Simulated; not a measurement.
# PtSSe/PtSSe (1T bilayer): band edges against the vacuum level, part 2 of 2

Aim: where the band edges of PtSSe/PtSSe (1T bilayer) lie below the vacuum, level by level.

Density functionals and G0W0, plane waves, PAW, Coulomb interaction cut off across the vacuum. Known limits of the many-body steps: not at the basis limit; coarse mesh for a sheet; no spin polarisation; d states lean on the start; no spin-orbit coupling.

So far. Step 2 (PBEsol, 6×6×1 mesh): The gap is indirect, with the least direct gap 0.22 eV higher. Step 3 (HSE06, 6×6×1 mesh): The gap stands +0.75 eV against PBEsol.

## Step 4: G0W0@PBEsol, 305 bands, 6×6×1 mesh

G0W0 replaces the xc potential by the self-energy, built once from these orbitals. Only a window of levels is corrected, while the sums run over the empty bands that the input names. This step takes PAW set soft_1 files.

This step: G0W0 on PBEsol, plane waves, PAW; PAW set soft_1.

The input, input.yaml:

```yaml
crystal:
  lattice:
    - [3.5881508399, 0.0, 0.0]
    - [-1.7940754199, 3.10742978, 0.0]
    - [0.0, 0.0, 40.0]
  atoms:
    - { symbol: Pt, position: [0.0, 0.0, 0.4286556576] }
    - { symbol: S, position: [0.3333333333, 0.6666666667, 0.4586162139] }
    - { symbol: Se, position: [0.6666666667, 0.3333333333, 0.3951504528] }
    - { symbol: Pt, position: [0.6666666667, 0.3333333333, 0.5713443424] }
    - { symbol: S, position: [0.3333333333, 0.6666666667, 0.5413837861] }
    - { symbol: Se, position: [0.0, 0.0, 0.6048495472] }
  periodic: [true, true, false]
kpoints:
  mp_grid: { grid: [6, 6, 1] }
hamiltonian:
  xc: pbesol
  pseudopotentials: { kind: paw, paw: { folder: soft_1 }, xc_functional: pbe }
scf:
  occupations: { method: fixed }
gw:
  n_empty_bands: 265
  ecut_chi: 41
  qp_bands: [v2, c2]
  qp_kpoints: band_edges
  screening: { model: contour_deformation }
```

Run with:

```
dft run input.yaml --threads 8 --pin off --max-ram 17510MiB --backend cpu --events-out ev --progress --plain --runs-dir out
```

Numbers of over 12 decimals in the logs are rounded to 6 here.

What it wrote:

```text
[...]
Crystal: 6 atoms, lattice volume = 445.997 Å³
Basis set: ecut = 420 eV, 8575 PW (Γ)
Bands: 48, of which v1, the nominal top of the filled ones, is band 40 counted from 1 (39 counted from 0)
Symmetry: 12 space group operations
[...]
k-points: 7 of 36
[...]
1    42     -3.6824   -16.2817    -2.5897   -19.6688  0.7256    -2.8460    -2.8849  root
[...]
6    39     -6.6502   -26.0274     3.9771   -22.0841  0.6890    -6.6165    -6.6164  root
     6    40     -6.1308   -25.1331     3.4692   -21.7567  0.7041    -6.0386    -6.0381  root
     6    41     -4.0824   -16.3550    -2.7452   -19.8939  0.7254    -3.2550    -3.2887  root
     6    42     -3.7738   -15.5172    -2.8355   -19.1401  0.7171    -2.9494    -2.9864  root
[key lines of the parts left out:]
SCF converged after 11 iterations
Free energy (F): -37391.158935 eV
Fermi energy:    -5.074503 eV
```

Wall time 63 s (8 threads of Arm Neoverse V1, shared host); peak memory 3.3 GiB; 8 min of CPU time.

This step gave:

| Quantity | Value |
| --- | --- |
| bands summed | 305 |
| plane waves in the screening matrix | 239 |
| G0W0 gap on the mesh | 1.635 eV |
| k of the valence top | 0, 0.1667, 0 |
| k of the conduction bottom | 0.3333, 0.3333, 0 |
| starting gap on the mesh | 0.9921 eV |
| least direct G0W0 gap on the computed points | 1.795 eV |

The gap on the mesh goes from 0.99 eV to 1.63 eV, a correction of +0.64 eV. Between the two edge states, bare exchange in place of the xc potential would open the gap by 5.53 eV, and correlation takes back 4.88 eV. The start differs from the 0.79 eV found before because this mesh misses an edge.

## Step 5: G0W0@PBEsol, 697 bands, 6×6×1 mesh

Another rung: the empty bands reach about as high as the screening cutoff, so the two stay in balance.

input.yaml: that of step 4 with these lines changed.

```diff
@@ -20,5 +20,6 @@
   occupations: { method: fixed }
+  convergence: { dr2_threshold: 1.0e-10 }
 gw:
-  n_empty_bands: 265
-  ecut_chi: 41
+  n_empty_bands: 657
+  ecut_chi: 75.0
   qp_bands: [v2, c2]
```

What it wrote:

```text
[...]
Crystal: 6 atoms, lattice volume = 445.997 Å³
Basis set: ecut = 420 eV, 8575 PW (Γ)
Bands: 48, of which v1, the nominal top of the filled ones, is band 40 counted from 1 (39 counted from 0)
Symmetry: 12 space group operations
[...]
k-points: 7 of 36
[...]
1    42     -3.6824   -16.2816    -2.8339   -19.6688  0.7206    -3.1142    -3.1291  root
[...]
6    39     -6.6502   -26.0274     3.7354   -22.0841  0.6844    -6.8611    -6.8581  root
     6    40     -6.1308   -25.1331     3.2026   -21.7567  0.6984    -6.3063    -6.3047  root
     6    41     -4.0823   -16.3550    -2.9855   -19.8939  0.7204    -3.5157    -3.5290  root
     6    42     -3.7738   -15.5172    -3.0864   -19.1401  0.7118    -3.2223    -3.2373  root
[key lines of the parts left out:]
SCF converged after 14 iterations
Free energy (F): -37391.158935 eV
Fermi energy:    -5.074489 eV
```

Wall time 5.1 min (8 threads); peak memory 8.9 GiB.

This step gave:

```
bands summed                                 : 697
plane waves in the screening matrix          : 711
G0W0 gap on the mesh                         : 1.705 eV
k of the valence top                         : 0, 0.1667, 0
k of the conduction bottom                   : 0.3333, 0.3333, 0
starting gap on the mesh                     : 0.9921 eV
least direct G0W0 gap on the computed points : 1.863 eV
```

Against the run with 6×6×1 mesh, 265 empty bands, screening to 41 eV, PAW set soft_1 files, the gap moves by +0.07 eV.

## Step 6: Edges on one scale

Energies in eV below the vacuum level of the top face. Times are wall times on 8 threads of Arm Neoverse V1, shared host, good to a factor of about two.

```
                 level   mesh  ionisation potential  electron affinity  difference     time
                PBEsol  6×6×1                  5.04               4.24        0.79    4.7 s
                 HSE06  6×6×1                  5.55               4.01        1.54  1.7 min
G0W0@PBEsol, 305 bands  6×6×1                  4.92               3.29        1.63     63 s
G0W0@PBEsol, 697 bands  6×6×1                  5.23               3.53        1.70  5.1 min
```

## Step 7: Results

- PBEsol: IP 5.04 eV, EA 4.24 eV
- HSE06: IP 5.55 eV, EA 4.01 eV
- G0W0@PBEsol, 697 bands (short of the band limit): IP 5.23 eV, EA 3.53 eV
- estimated G0W0 limit: IP 5.48 eV, EA 3.72 eV
- known limits: not at the basis limit; coarse mesh for a sheet; no spin polarisation; d states lean on the start; no spin-orbit coupling

What this shows: From 305 to 697 bands the ionisation potential grows by +0.31 eV while the gap changes by +0.07 eV. A line in one over the bands estimates limits of 5.48 eV and 3.72 eV. The 6×6×1 mesh misses a band edge: over a band path and the mesh of a run apart the PBEsol gap is 0.79 eV, so the G0W0 gap over the zone may lie about 0.20 eV below its value on the mesh. Absolute G0W0 levels, the valence edge above all, usually converge more slowly with bands than the gap, and all values hold for this one mesh. The mesh in the plane is coarse for a sheet; gap and any exciton binding can still move on denser ones. The runs have no spin polarisation. For a closed low-spin shell that is the natural state; where a d or f shell is open it is a constraint, and the gap is then not the crystal's own. With d states at the gap, one-shot GW leans hard on its start. The many-body steps are scalar-relativistic: spin-orbit coupling is not in them.

[Paths, hosts, dates, memory and timing lines, banners, echoed tables and standing remarks are left out of the program output.]

[Logs are printed without paths, hosts, clocks, repeated set-up lines and the standing remarks that a program may print on its own settings, such as how far it seeks lower states.]

[Runs of the session that timed out or met a known fault of the program may be left out.]

[Cells called generated may have been cut or substituted from an entry of the Crystallography Open Database or the Materials Project.]

[Hosts, paths, dates, database ids (printed as entryN), source tags and the programs' standing remarks are cut or masked in the printed files.]
